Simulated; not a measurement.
Records of electronic-structure calculations. Some values are withheld and marked by numbers in brackets.

**Photoemission of Si(111) with SiH2Cl on 25 % of the top atoms and H on the rest**

The cell holds 35 atoms: 1 Cl, 9 H and 25 Si. Cell: a = 7.679 Å, b = 7.679 Å, c = 25.368 Å, α = 90.0°, β = 90.0°, γ = 60.0°. It derives from Si. How the cell was made: terminated face; group: SiH2Cl; share of top atoms: 0.25; rest: H; oxygen in back bonds: 0; lower face: H.; then relaxed. Regions: ad, 7 atoms (1 Si, 1 Cl and 5 H); L1, 4 atoms (4 Si); L2, 4 atoms (4 Si); L3, 4 atoms (4 Si); mid, 4 atoms (4 Si); rest, 12 atoms (8 Si and 4 H). Vacuum lies along c.

| Quantity | Value |
| --- | --- |
| method | DFT, PBE, plane-wave PAW, default files, scalar-relativistic |
| program | unnamed code |
| settings of one run | cutoff 420 eV, 3×3×1 k-mesh, Fermi-Dirac occupations, smearing width 0.02 eV, photon energies (21.2, 100, 1486.7, 5950) eV, gaussian fwhm 0.3 eV, lorentzian fwhm at zero 0.2 eV, lorentzian slope 0.03 eV per eV, sample temperature 300 K, light unpolarised, analyser angle 45 deg from the beam (unpolarised) or the polarisation (linear), emission gaussian fwhm 0.3 eV, emission angle 45 deg from the normal, DOS method Gaussian, spectral half width 0.1 eV, supercell matrix ([2, 0, 0], [0, 2, 0], [0, 0, 1]), paw, dipole on, PAW set soft 2 |
| cost | 3 runs, 12 min in all on 4 threads of Arm Neoverse V1, shared host (the runs of this entry) |
| notes | The program’s warnings: xc potential rough in thin density. The affinity uses the Kohn–Sham gap, which is too small, so the true affinity is lower and the true ionisation potential usually higher. |
| ionisation potential | [1] |
| electron affinity (Kohn–Sham) | 4.01 eV (slab's lowest empty level against the upper vacuum) |
| Si core shifts among the listed atoms, from the last listed one | +0.00 to +1.56 eV |

**Question.** What are the withheld values?

[1] ionisation potential (Si25H9Cl): 5.14 eV (upper face; lower face 4.69 eV). The valence top of Si(111) with SiH2Cl on 25 % of the top atoms and H on the rest lies 5.14 eV (upper face; lower face 4.69 eV) below the vacuum and the lowest empty level 4.01 eV below the vacuum of the upper face.

[Hosts, paths, dates, database ids (printed as entryN), source tags and the programs' standing remarks are cut or masked in the printed files.]

[Maps of the electrostatic potential energy from the program leave out the sawtooth potential of an applied field or a dipole correction, so their vacuum need not be flat; work functions include it.]
